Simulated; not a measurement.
## CaTiSe3 (model cell, started as cubic perovskite with Ti in the octahedra), mode at q = (-0.5, -0.5, -0.5) of 103.8i cm⁻¹, pattern of space group no. 167: energy from the parent against largest atomic shift, fitted and tested on a withheld row

System: CaTiSe3 (model cell, started as cubic perovskite with Ti in the octahedra), mode at q = (-0.5, -0.5, -0.5) of 103.8i cm⁻¹, pattern of space group no. 167, 2 Ca, 2 Ti and 6 Se in the cell. Cell as run: a = 6.959, b = 6.959, c = 6.959 Å, angles 90.0, 60.0, 60.0°, 10 atoms. From the study “What CaTiSe3 (model cell, started as cubic perovskite with Ti in the octahedra) distorts into”.

Method: DFT PBEsol, scalar-relativistic, plane waves, PAW; PAW set soft_1. Settings shared by all rows: cutoff 420 eV, Methfessel-Paxton occupations, smearing width 0.2 eV. Of the 4 patterns followed to their end from this parent, this one ends 7.12 meV/atom above the lowest, Imma. Another end point lies within 1 meV/atom; how such a difference moves with mesh and cutoff was not tested. Each path keeps the symmetry of its pattern, so a lower phase may lie along a pattern not tried. The starting cell was built on a prototype and not taken from a measurement, so the phase need not exist.

Results; the value marked ? is withheld:

```
largest atomic shift (Å)  energy from the parent (meV/atom)
                       0                                0.0
                    0.04                               -1.4
                    0.08                               -5.5
                    0.14                              -16.6
                    0.22                              -39.4
                    0.32                              -76.6
                    0.45                             -126.1
                     0.6                                  ?
```

Q: Choose a law, fit it, and give the withheld energy from the parent (largest atomic shift = 0.6 Å).

**Law.** Measured from the parent, where it is zero, the energy is expanded in even powers of the amplitude, as for a mode whose two signs are alike. In symbols, E = c2 u² + c4 u⁴ + c6 u⁶, with energy from the parent in meV/atom.

**Fit.** Least squares on 6 rows gives c2 = -871.04, c4 = 1174.2 and c6 = 257.322.

```csv
largest atomic shift (Å),computed,fit,computed − fit
0.04,-1.4,-1.39,-0.01
0.08,-5.5,-5.53,0.03
0.14,-16.6,-16.62,0.02
0.22,-39.4,-39.38,-0.02
0.32,-76.6,-76.61,0.01
0.45,-126.1,-126.10,0.00
```

The quadratic term is negative, so the parent is unstable along this mode; the fit's minimum lies at u = 0.578 Å, 150 meV/atom down.

**Prediction.** At largest atomic shift = 0.6 Å the law predicts -149.39 meV/atom. The computed value is -159.9 meV/atom, 10.51 below the prediction (7.0 % of it). The row lies beyond the fitted rows, so this is an extrapolation. The miss is 630 times the rms residual of the fit, 0.02.

So the prediction fails: the law follows the fitted rows but not this one.

Wall times in the study that this comes from, which may hold more runs than are used here (PBEsol, CaTiSe3, cutoff 420 eV), all on 4 threads of Arm Neoverse V1, shared host:

| run | atoms | k-mesh | q-mesh | runs | wall time |
| --- | --- | --- | --- | --- | --- |
| SCF | 5 | 4×4×4 | – | 1 | 1.4 s |
| cell relaxation | 5 | 8×8×8 | – | 3 | 7.1 to 17 s each |
| DFPT phonons | 5 | 8×8×8 | – | 1 | 1.8 min |
| DFPT phonons | 5 | 8×8×8 | 2×2×2 | 1 | 7.6 min |
| SCF | 10 | 8×8×8 | – | 17 | 12 to 37 s each |
| cell relaxation | 10 | 8×8×8 | – | 2 | 55 s to 3.6 min each |
| DFPT phonons | 10 | 8×8×8 | – | 1 | 44 min |

[Logs are printed without paths, hosts, clocks, repeated set-up lines and the standing remarks that a program may print on its own settings, such as how far it seeks lower states.]

[Hosts, paths, dates, database ids (printed as entryN), source tags and the programs' standing remarks are cut or masked in the printed files.]
